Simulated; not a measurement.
# Random alloy of the zinc-blende GaP-InP line, x = 0.875 (64 atoms): from LDA to hybrid functionals, part 2 of 3

What does exact exchange change in random alloy of the zinc-blende GaP-InP line, x = 0.875 (64 atoms)?

Kohn-Sham DFT, PBE, PAW (set soft_2), plane waves.

The cell: 28 In, 32 P and 4 Ga. The host structure and its lattice constant were typed by rule, without a check against the phase diagram. The Brillouin zone is sampled at Γ only, in a cell whose shortest periodic width is 12 Å.

So far. Step 3 (Functional HSE06): Forces differ from the reference by 15 meV/Å r.m.s., 4.3 % of their size; the pressure by -1.9 GPa and the gap by +0.82 eV. It took 4.5 min and 25 cycles; the reference's time can't be set against it, since the two runs asked for unlike analyses.

### 4. Functional r2SCAN (500 eV)

The meta-GGA r2SCAN uses the kinetic energy density as well as the density and its gradient. Besides, the cutoff goes from 420 to 500 eV.

This step: Kohn-Sham DFT, r2SCAN, PAW (set soft_2), plane waves.

Input file input.yaml:

```yaml
crystal:
  lattice:
    - [11.8075, 0.0, 0.0]
    - [0.0, 11.8075, 0.0]
    - [0.0, 0.0, 11.8075]
  atoms:
    [... the 64 atom lines of step 2 ...]
kpoints:
  mp_grid: { grid: [1, 1, 1] }
hamiltonian:
  xc: r2scan
scf:
  occupations: { method: fermi_dirac, width: 0.05 }
output:
  forces: true
  stress: true
  populations: true
  dos:
    method: { smearing: { sigma: 0.08 } }
    de: 0.1
    projected: { site_lists: { Ga: [Ga], In: [In], P: [P] } }
  eigenvalues: true
```

Run with:

```console
> dft run input.yaml --threads 4 --pin off --max-ram 8192MiB --backend cpu --events-out ev --progress --plain --runs-dir out
```

Log:

```text
[...]
Crystal: 64 atoms, lattice volume = 1646.167 Å³
Basis set: ecut = 500 eV, 41851 PW (Γ), exchange–correlation on 360×360×360 points (64 copies of the dense FFT grid, shifted against one another)
Bands: 352, of which v1, the nominal top of the filled ones, is band 288 counted from 1 (287 counted from 0)
Symmetry: 1 space group operations
[...]
k-points: 1
[...]
SCF iter   1: F=—  HF=-196604.210803 eV  |F-HF|=—  |Δ(HF+E_count)|=         —  Δρ=7.08e-3  dr2=4.48e-1  dr2_τ=3.34e-1  ethr=1.77e-3  ⟨swp⟩=8.0  Hψ=1629  notcnv=0  defer=41
[...]
SCF iter   8: F=—  HF=-196604.521715 eV  |F-HF|=—  |Δ(HF+E_count)|=   5.94e-7  Δρ=1.85e-6  dr2=1.64e-7  dr2_τ=3.76e-9  ethr=1.91e-10  ⟨swp⟩=2.0  Hψ=590  notcnv=0  defer=55
SCF iter   9: F=-196604.521715 eV  HF=-196604.521715 eV  |F-HF|=1.45e-8  |Δ(HF+E_count)|=   9.11e-9  Δρ=7.05e-7  dr2=2.25e-8  dr2_τ=2.32e-10  ethr=1.74e-11  ⟨swp⟩=16.0  Hψ=2134  notcnv=0
SCF 1 converged in 9 iterations: F = -196604.521715 eV  dr2 = 2.25e-8
[...]
SCF converged after 9 iterations
Free energy (F): -196604.521715 eV
[...]
Internal energy: -196604.521351 eV  (E = F + TS)
E sigma→0 (E₀):  -196604.521533 eV
Entropy (-TS):   -0.000364 eV (-0.006 meV/atom)
Fermi energy:    6.786963 eV
[...]
Σ components = -196604.521715   (vs F -196604.521715, Δ=0.00e0)
--- Forces (eV/Å), atoms counted from 1 ---
  atom   1  In    -0.50669044     0.14544734    -0.03021359
  atom   2  P      0.26752900    -0.01947840     1.58483416
  atom   3  Ga    -0.27945698     0.11844211    -0.14695010
  atom   4  P     -0.62770609    -0.79895322    -0.19131539
[...]
atom  64  P      0.00294165    -0.10193623     0.00828203
  max |Σ_I F_I| component: 6.13e-6 eV/Å
--- Stress (GPa, compression-positive) ---
       -1.235858       0.013951      -0.043686
        0.013951      -1.218821       0.076577
       -0.043686       0.076577      -1.235355
  P = ⅓ Tr σ = -1.2300 GPa (-12.300 kbar)
--- Band table (eV) ---
[...]
--- Löwdin populations: 64 sites ---
  site symbol       q [e]
     0     In     12.6371
     1      P      5.2059
     2     Ga     12.8580
[...]
63      P      5.3201
  spilling = 0.002497 (of n_electrons = 576.000000)
```

Elapsed: 37 s, on 4 threads of AMD EPYC 9B14 (Zen 4), shared host; peak memory 4.4 GiB; 2.3 min of CPU time.

Forces differ from the reference by 17 meV/Å r.m.s., 4.7 % of their size; the pressure by -1.7 GPa and the gap by +0.43 eV. It took 37 s and 9 cycles; the reference's time can't be set against it, since the two runs asked for unlike analyses.

### 5. Functional LDA

LDA has no gradient correction and tends to overbind.

This step: Kohn-Sham DFT, LDA, PAW (set soft_2), plane waves.

Edit input.yaml of step 4 so:

```diff
@@ -10,3 +10,3 @@
 hamiltonian:
-  xc: r2scan
+  xc: lda
 scf:
```

Log:

```text
[...]
Crystal: 64 atoms, lattice volume = 1646.167 Å³
Basis set: ecut = 420 eV, 32231 PW (Γ)
Bands: 352, of which v1, the nominal top of the filled ones, is band 288 counted from 1 (287 counted from 0)
Symmetry: 1 space group operations
[...]
k-points: 1
[...]
SCF iter   1: F=—  HF=-190866.946944 eV  |F-HF|=—  |Δ(HF+E_count)|=         —  Δρ=6.83e-3  dr2=6.35e-1  ethr=1.77e-3  ⟨swp⟩=7.0  Hψ=1513  notcnv=0  defer=43
[...]
SCF iter   7: F=—  HF=-190866.695431 eV  |F-HF|=—  |Δ(HF+E_count)|=   1.16e-4  Δρ=5.00e-6  dr2=9.50e-7  ethr=2.15e-9  ⟨swp⟩=2.0  Hψ=598  notcnv=0  defer=53
SCF iter   8: F=-190866.695430 eV  HF=-190866.695430 eV  |F-HF|=2.68e-9  |Δ(HF+E_count)|=   1.35e-7  Δρ=1.12e-6  dr2=3.07e-8  ethr=1.74e-11  ⟨swp⟩=17.0  Hψ=2027  notcnv=0
SCF 1 converged in 8 iterations: F = -190866.695430 eV  dr2 = 3.07e-8
[...]
SCF converged after 8 iterations
Free energy (F): -190866.695430 eV
[...]
Internal energy: -190866.607521 eV  (E = F + TS)
E sigma→0 (E₀):  -190866.651476 eV
Entropy (-TS):   -0.087909 eV (-1.374 meV/atom)
Fermi energy:    6.394305 eV
[...]
Σ components = -190866.695430   (vs F -190866.695430, Δ=0.00e0)
--- Forces (eV/Å), atoms counted from 1 ---
  atom   1  In    -0.45920321     0.14165700    -0.02865651
  atom   2  P      0.24110775    -0.01833141     1.38590611
  atom   3  Ga    -0.25793385     0.11083601    -0.14240535
  atom   4  P     -0.54571632    -0.69588044    -0.14584304
[...]
atom  64  P     -0.00250392    -0.09484278     0.00849343
  max |Σ_I F_I| component: 3.85e-5 eV/Å
--- Stress (GPa, compression-positive) ---
       -3.626434       0.011782      -0.038113
        0.011782      -3.613406       0.067348
       -0.038113       0.067348      -3.626780
  P = ⅓ Tr σ = -3.6222 GPa (-36.222 kbar)
--- Band table (eV) ---
[...]
--- Löwdin populations: 64 sites ---
  site symbol       q [e]
     0     In     12.7356
     1      P      5.1260
     2     Ga     12.9300
[...]
63      P      5.2261
  spilling = 0.002260 (of n_electrons = 576.000000)
```

Run time: 14 s. Hardware: 4 threads; peak memory 1.9 GiB.

Forces differ from the reference by 29 meV/Å r.m.s., 8.2 % of their size; the pressure by -4.1 GPa.

### 6. Functional PBE0

PBE0 mixes in a quarter of exact exchange at all ranges.

This step: Kohn-Sham DFT, PBE0, PAW (set soft_2), plane waves.

Edit input.yaml of step 5 so:

```diff
@@ -10,3 +10,3 @@
 hamiltonian:
-  xc: lda
+  xc: pbe0
 scf:
```

Log:

```text
[...]
Crystal: 64 atoms, lattice volume = 1646.167 Å³
Basis set: ecut = 420 eV, 32231 PW (Γ), exchange–correlation on 160×160×160 points (8 copies of the dense FFT grid, shifted against one another)
Bands: 352, of which v1, the nominal top of the filled ones, is band 288 counted from 1 (287 counted from 0)
Symmetry: 1 space group operations
[...]
k-points: 1
[...]
SCF iter   1: F=—  HF=-196064.366906 eV  |F-HF|=—  |Δ(HF+E_count)|=         —  Δρ=1.39e-3  dr2=3.04e-2  ethr=1.77e-3  ⟨swp⟩=20.0  Hψ=1897  notcnv=9
[...]
SCF iter   6: F=—  HF=-196064.405459 eV  |F-HF|=—  |Δ(HF+E_count)|=   4.71e-5  Δρ=2.31e-5  dr2=3.63e-5  ethr=4.63e-8  ⟨swp⟩=7.0  Hψ=811  notcnv=0  defer=5
SCF iter   7: F=-196064.405458 eV  HF=-196064.405463 eV  |F-HF|=4.91e-6  |Δ(HF+E_count)|=   3.65e-6  Δρ=1.46e-5  dr2=9.76e-6  ethr=6.30e-9  ⟨swp⟩=7.0  Hψ=805  notcnv=0  defer=5
SCF 1 stopped early in 7 iterations: F = -196064.405458 eV  dr2 = 9.76e-6
[...]
Exchange kernel: α = 0.2500, full range, Wigner–Seitz truncation, v(0) = 4778.1390 eV·Å³, q-mesh 1×1×1, nearest image of the exchange supercell L = 11.81 Å, pair-density grid 54×54×54, without the augmentation charges, whose exchange is taken in its separable form (sized by the pseudopotential files, 80×80×80 at the most)
Frozen-core exchange: fock
SCF iter   1: F=—  HF=-196181.172815 eV  |F-HF|=—  |Δ(HF+E_count)|=         —  Δρ=6.00e-3  dr2=3.02e-1  ethr=1.70e-8  ⟨swp⟩=19.0  Hψ=2808  notcnv=0
[...]
SCF iter   6: F=—  HF=-196181.363329 eV  |F-HF|=—  |Δ(HF+E_count)|=   3.68e-4  Δρ=7.60e-5  dr2=1.06e-3  ethr=1.70e-8  ⟨swp⟩=5.0  Hψ=1302  notcnv=0
SCF iter   7: F=-196181.363090 eV  HF=-196181.363130 eV  |F-HF|=3.95e-5  |Δ(HF+E_count)|=   2.00e-4  Δρ=2.54e-5  dr2=1.13e-4  ethr=1.70e-8  ⟨swp⟩=5.0  Hψ=799  notcnv=0
SCF 2 stopped early in 7 iterations: F = -196181.363090 eV  dr2 = 1.13e-4
[...]
hybrid outer 1: dexx = +3.265e-1 eV, tail = 5.06e-4 eV
[...]
Frozen-core exchange: fock
SCF iter   1: F=—  HF=-196181.357814 eV  |F-HF|=—  |Δ(HF+E_count)|=         —  Δρ=4.40e-5  dr2=7.31e-5  ethr=4.40e-7  ⟨swp⟩=14.0  Hψ=984  notcnv=0
[...]
SCF iter   8: F=—  HF=-196181.357826 eV  |F-HF|=—  |Δ(HF+E_count)|=   5.40e-8  Δρ=4.32e-7  dr2=1.31e-8  ethr=1.31e-12 (applied; sched 1.00e-12)  ⟨swp⟩=5.0  Hψ=903  notcnv=0
SCF iter   9: F=-196181.357826 eV  HF=-196181.357826 eV  |F-HF|=7.57e-10  |Δ(HF+E_count)|=   2.88e-9  Δρ=1.02e-7  dr2=1.36e-9  ethr=1.12e-12 (applied; sched 1.00e-12)  ⟨swp⟩=4.0  Hψ=701  notcnv=0
SCF 3 converged in 9 iterations: F = -196181.357826 eV  dr2 = 1.36e-9
[...]
Frozen-core exchange: fock
SCF iter   1: F=—  HF=-196181.357826 eV  |F-HF|=—  |Δ(HF+E_count)|=         —  Δρ=7.41e-7  dr2=9.03e-9  ethr=7.40e-11  ⟨swp⟩=20.0  Hψ=1245  notcnv=6
SCF iter   2: F=-196181.357826 eV  HF=-196181.357826 eV  |F-HF|=1.11e-9  |Δ(HF+E_count)|=  5.82e-11  Δρ=2.21e-7  dr2=2.32e-9  ethr=2.73e-12 (applied; sched 1.44e-12)  ⟨swp⟩=4.0  Hψ=991  notcnv=0
SCF 4 converged in 2 iterations: F = -196181.357826 eV  dr2 = 2.32e-9
[...]
Free energy (F): -196181.357826 eV
Frozen-core exchange: fock
[...]
Internal energy: -196181.357826 eV  (E = F + TS)
E sigma→0 (E₀):  -196181.357826 eV
Entropy (-TS):   -0.000000 eV (-0.000 meV/atom)
Fermi energy:    6.708281 eV
[...]
Σ components = -196181.357826   (vs F -196181.357826, Δ=2.91e-11)
--- Forces (eV/Å), atoms counted from 1 ---
  atom   1  In    -0.51645470     0.15119712    -0.03342045
  atom   2  P      0.28067054    -0.02927281     1.58298256
  atom   3  Ga    -0.29207956     0.12554855    -0.15662346
  atom   4  P     -0.61870495    -0.79388860    -0.16892301
[...]
atom  64  P      0.00548039    -0.10607229     0.00689542
  max |Σ_I F_I| component: 9.07e-5 eV/Å
--- Stress (GPa, compression-positive) ---
       -1.596748       0.015599      -0.044570
        0.015599      -1.579494       0.077824
       -0.044570       0.077824      -1.595918
  P = ⅓ Tr σ = -1.5907 GPa (-15.907 kbar)
--- Band table (eV) ---
[...]
--- Löwdin populations: 64 sites ---
  site symbol       q [e]
     0     In     12.6316
     1      P      5.2225
     2     Ga     12.8318
[...]
63      P      5.3274
  spilling = 0.002419 (of n_electrons = 576.000000)
```

It took 4.5 min on 4 threads; peak memory 4.5 GiB; 17 min of CPU time.

Forces differ from the reference by 17 meV/Å r.m.s., 4.8 % of their size; the pressure by -2.1 GPa and the gap by +1.5 eV. It took 4.5 min and 25 cycles; the reference's time can't be set against it, since the two runs asked for unlike analyses.

### 7. Functional PBEsol

PBEsol restores the gradient expansion of exchange for slowly varying densities and usually gives shorter bonds in solids than PBE.

This step: Kohn-Sham DFT, PBEsol, PAW (set soft_2), plane waves.

Edit input.yaml of step 6 so:

```diff
@@ -10,3 +10,3 @@
 hamiltonian:
-  xc: pbe0
+  xc: pbesol
 scf:
```

Log:

```text
[...]
Crystal: 64 atoms, lattice volume = 1646.167 Å³
Basis set: ecut = 420 eV, 32231 PW (Γ), exchange–correlation on 160×160×160 points (8 copies of the dense FFT grid, shifted against one another)
Bands: 352, of which v1, the nominal top of the filled ones, is band 288 counted from 1 (287 counted from 0)
Symmetry: 1 space group operations
[...]
k-points: 1
[...]
SCF iter   1: F=—  HF=-193373.880067 eV  |F-HF|=—  |Δ(HF+E_count)|=         —  Δρ=3.76e-3  dr2=3.30e-1  ethr=1.77e-3  ⟨swp⟩=7.0  Hψ=1513  notcnv=0  defer=41
[...]
SCF iter   7: F=—  HF=-193373.735938 eV  |F-HF|=—  |Δ(HF+E_count)|=   9.04e-6  Δρ=4.08e-6  dr2=5.12e-7  ethr=8.82e-10  ⟨swp⟩=2.0  Hψ=588  notcnv=0  defer=53
SCF iter   8: F=-193373.735938 eV  HF=-193373.735938 eV  |F-HF|=8.79e-9  |Δ(HF+E_count)|=   2.82e-7  Δρ=1.21e-6  dr2=3.47e-8  ethr=1.74e-11  ⟨swp⟩=19.0  Hψ=1979  notcnv=0
SCF 1 converged in 8 iterations: F = -193373.735938 eV  dr2 = 3.47e-8
[...]
SCF converged after 8 iterations
Free energy (F): -193373.735938 eV
[...]
Internal energy: -193373.703388 eV  (E = F + TS)
E sigma→0 (E₀):  -193373.719663 eV
Entropy (-TS):   -0.032550 eV (-0.509 meV/atom)
Fermi energy:    6.614386 eV
[...]
Σ components = -193373.735938   (vs F -193373.735938, Δ=0.00e0)
--- Forces (eV/Å), atoms counted from 1 ---
  atom   1  In    -0.47946691     0.14174325    -0.03189596
  atom   2  P      0.25379885    -0.02124336     1.44431197
  atom   3  Ga    -0.26682539     0.11475869    -0.14568050
  atom   4  P     -0.57154960    -0.72418554    -0.16022487
[...]
atom  64  P     -0.00328327    -0.09359662     0.01084211
  max |Σ_I F_I| component: 5.46e-6 eV/Å
--- Stress (GPa, compression-positive) ---
       -2.023408       0.015314      -0.042829
        0.015314      -2.008504       0.073762
       -0.042829       0.073762      -2.023129
  P = ⅓ Tr σ = -2.0183 GPa (-20.183 kbar)
--- Band table (eV) ---
[...]
--- Löwdin populations: 64 sites ---
  site symbol       q [e]
     0     In     12.7099
     1      P      5.1499
     2     Ga     12.9070
[...]
63      P      5.2512
  spilling = 0.002278 (of n_electrons = 576.000000)
```

The job ended after 15 s (4 threads; peak memory 2 GiB).

Forces differ from the reference by 15 meV/Å r.m.s., 4.2 % of their size; the pressure by -2.5 GPa and the gap by -0.093 eV.

### 8. Functional B3LYP

B3LYP mixes in a fifth of exact exchange at all ranges, with LYP correlation.

This step: Kohn-Sham DFT, B3LYP, PAW (set soft_2), plane waves.

Edit input.yaml of step 7 so:

```diff
@@ -10,3 +10,3 @@
 hamiltonian:
-  xc: pbesol
+  xc: b3lyp
 scf:
```

Log:

```text
[...]
Crystal: 64 atoms, lattice volume = 1646.167 Å³
Basis set: ecut = 420 eV, 32231 PW (Γ), exchange–correlation on 160×160×160 points (8 copies of the dense FFT grid, shifted against one another)
Bands: 352, of which v1, the nominal top of the filled ones, is band 288 counted from 1 (287 counted from 0)
Symmetry: 1 space group operations
[...]
k-points: 1
[...]
SCF iter   1: F=—  HF=-196523.177974 eV  |F-HF|=—  |Δ(HF+E_count)|=         —  Δρ=4.74e-3  dr2=4.83e-1  ethr=1.77e-3  ⟨swp⟩=20.0  Hψ=1890  notcnv=10
[...]
iter 6 solved again at ethr=4.17e-8 eV; its pass at ethr=1.20e-6 eV (dr2=2.40e-4 eV) is discarded
SCF iter   6: F=—  HF=-196523.033516 eV  |F-HF|=—  |Δ(HF+E_count)|=   7.30e-4  Δρ=6.04e-5  dr2=1.23e-4  ethr=4.17e-8  ⟨swp⟩=7.0  Hψ=1690  notcnv=0  defer=6
eigensolver tolerance schedule: the retry pair's looser diagonalisation over-reported the residual by 0.95 of it (diagonalisation noise at 1.02 of the residual, at the tolerance the schedule requests for it); recorded, not acted on — ethr = c·dr2/N_el stays at c = 1.0e-1
SCF iter   7: F=—  HF=-196523.033514 eV  |F-HF|=—  |Δ(HF+E_count)|=   2.61e-6  Δρ=3.23e-5  dr2=1.70e-5  ethr=2.14e-8  ⟨swp⟩=5.0  Hψ=712  notcnv=0  defer=5
SCF iter   8: F=-196523.033517 eV  HF=-196523.033518 eV  |F-HF|=1.72e-6  |Δ(HF+E_count)|=   4.80e-6  Δρ=1.81e-5  dr2=7.11e-6  ethr=2.95e-9  ⟨swp⟩=5.0  Hψ=793  notcnv=0  defer=5
SCF 1 stopped early in 8 iterations: F = -196523.033517 eV  dr2 = 7.11e-6
[...]
Frozen-core exchange: fock
SCF iter   1: F=—  HF=-196640.477640 eV  |F-HF|=—  |Δ(HF+E_count)|=         —  Δρ=5.13e-3  dr2=2.23e-1  ethr=1.23e-8  ⟨swp⟩=20.0  Hψ=2907  notcnv=5
[...]
SCF iter   5: F=—  HF=-196640.584310 eV  |F-HF|=—  |Δ(HF+E_count)|=   1.08e-3  Δρ=8.07e-5  dr2=6.97e-4  ethr=1.23e-8  ⟨swp⟩=6.0  Hψ=1427  notcnv=0  defer=1
SCF iter   6: F=-196640.584099 eV  HF=-196640.584156 eV  |F-HF|=5.66e-5  |Δ(HF+E_count)|=   1.54e-4  Δρ=3.71e-5  dr2=6.91e-5  ethr=1.23e-8  ⟨swp⟩=6.0  Hψ=873  notcnv=0  defer=5
SCF 2 stopped early in 6 iterations: F = -196640.584099 eV  dr2 = 6.91e-5
[...]
hybrid outer 1: dexx = +1.887e-1 eV, tail = 2.72e-4 eV
[...]
Frozen-core exchange: fock
SCF iter   1: F=—  HF=-196640.581090 eV  |F-HF|=—  |Δ(HF+E_count)|=         —  Δρ=3.24e-5  dr2=2.13e-5  ethr=2.36e-7  ⟨swp⟩=20.0  Hψ=880  notcnv=1
[...]
SCF iter   5: F=—  HF=-196640.581098 eV  |F-HF|=—  |Δ(HF+E_count)|=   1.55e-7  Δρ=1.55e-6  dr2=9.04e-8  ethr=9.93e-11  ⟨swp⟩=4.0  Hψ=796  notcnv=0  defer=14
SCF iter   6: F=-196640.581097 eV  HF=-196640.581097 eV  |F-HF|=4.89e-9  |Δ(HF+E_count)|=   2.08e-8  Δρ=6.89e-7  dr2=6.50e-9  ethr=1.51e-11  ⟨swp⟩=5.0  Hψ=879  notcnv=0  defer=14
SCF 3 converged in 6 iterations: F = -196640.581097 eV  dr2 = 6.50e-9
[...]
Free energy (F): -196640.581097 eV
Frozen-core exchange: fock
[...]
Internal energy: -196640.581096 eV  (E = F + TS)
E sigma→0 (E₀):  -196640.581096 eV
Entropy (-TS):   -0.000001 eV (-0.000 meV/atom)
Fermi energy:    6.863245 eV
[...]
Σ components = -196640.581097   (vs F -196640.581097, Δ=0.00e0)
--- Forces (eV/Å), atoms counted from 1 ---
  atom   1  In    -0.52247670     0.15398506    -0.03091412
  atom   2  P      0.28439683    -0.02938559     1.59698251
  atom   3  Ga    -0.29149765     0.12520785    -0.15868204
  atom   4  P     -0.62603585    -0.80204060    -0.17175456
[...]
atom  64  P      0.00194934    -0.10611724     0.00772897
  max |Σ_I F_I| component: 1.06e-4 eV/Å
--- Stress (GPa, compression-positive) ---
        1.341055       0.016323      -0.046328
        0.016323       1.357824       0.079573
       -0.046328       0.079573       1.341783
  P = ⅓ Tr σ = 1.3469 GPa (13.469 kbar)
--- Band table (eV) ---
[...]
--- Löwdin populations: 64 sites ---
  site symbol       q [e]
     0     In     12.6371
     1      P      5.2139
     2     Ga     12.8425
[...]
63      P      5.3214
  spilling = 0.002445 (of n_electrons = 576.000000)
```

Wall time 4.1 min (4 threads); peak memory 4.5 GiB.

Forces differ from the reference by 21 meV/Å r.m.s., 5.8 % of their size; the pressure by +0.84 GPa and the gap by +1.0 eV. It took 4.1 min and 20 cycles; the reference's time can't be set against it, since the two runs asked for unlike analyses.

### 9. A changed input

A doubtful change is made on purpose, to see how the program answers.

This step: Kohn-Sham DFT, PBE, PAW (set soft_2), plane waves.

The cell differs from the one that the last finished run ended in (a 11.807 → 22.313 Å, b 11.807 → 22.313 Å, c 11.807 → 22.313 Å).

Input file input.yaml:

```yaml
crystal:
  lattice:
    - [22.31294093, 0.0, 0.0]
    - [0.0, 22.31294093, 0.0]
    - [0.0, 0.0, 22.31294093]
  atoms:
    [... the 64 atom lines of step 2 ...]
kpoints:
  mp_grid: { grid: [1, 1, 1] }
hamiltonian:
  xc: pbe
scf:
  occupations: { method: fermi_dirac, width: 0.05 }
  max_iter: 100
output:
  forces: true
```

Log:

```text
Engine: dft, x86_64-unknown-linux-gnu
Pseudopotentials: kind: paw
Pseudopotential: In, paw, valence charge 13, recommended cutoff 420 eV (normal), In.paw
Pseudopotential: P, paw, valence charge 5, recommended cutoff 420 eV (normal), P.paw
Pseudopotential: Ga, paw, valence charge 13, recommended cutoff 420 eV (normal), Ga.paw
[... 5 lines on functional and potentials left out ...]
Error: memory limit exceeded: the `scf loop` phase needs 8.76 GiB against the run's memory maximum of 8.00 GiB; largest carriers: eigensolver slots 2.35 GiB, open-shell weighing 1.93 GiB, ion tables 1.43 GiB, density mixer 0.78 GiB, wavefunctions 0.57 GiB; this run sums exchange and correlation above basis.xc_grid: [...]
with nothing else changed it takes a maximum of at least 8.77 GiB, with nothing to spare, and 9.64 GiB leaves up to a tenth: --max-ram 9.64GiB where that set the maximum, else more of the term that did, and with no share typed, where 9.64 GiB is over 0.88 of the host's memory or its container's limit, [...]
```

The job ended after 1.4 s (4 threads; peak memory 0.69 GiB).

The run ended with an error.

The program's message: “Error: memory limit exceeded: the `scf loop` phase needs 8.76 GiB against the run's memory maximum of 8.00 GiB; largest carriers: eigensolver slots 2.35 GiB, open-shell weighing 1.93 GiB, ion tables 1 …”

The refusal is over memory: the job needs 8.76 GiB where 8.00 GiB were allowed. The doubtful key itself was never put to the test.

[end of part 2 of 3]

[Logs are printed without paths, hosts, clocks, repeated set-up lines and the standing remarks that a program may print on its own settings, such as how far it seeks lower states.]

[Hosts, paths, dates, database ids (printed as entryN), source tags and the programs' standing remarks are cut or masked in the printed files.]
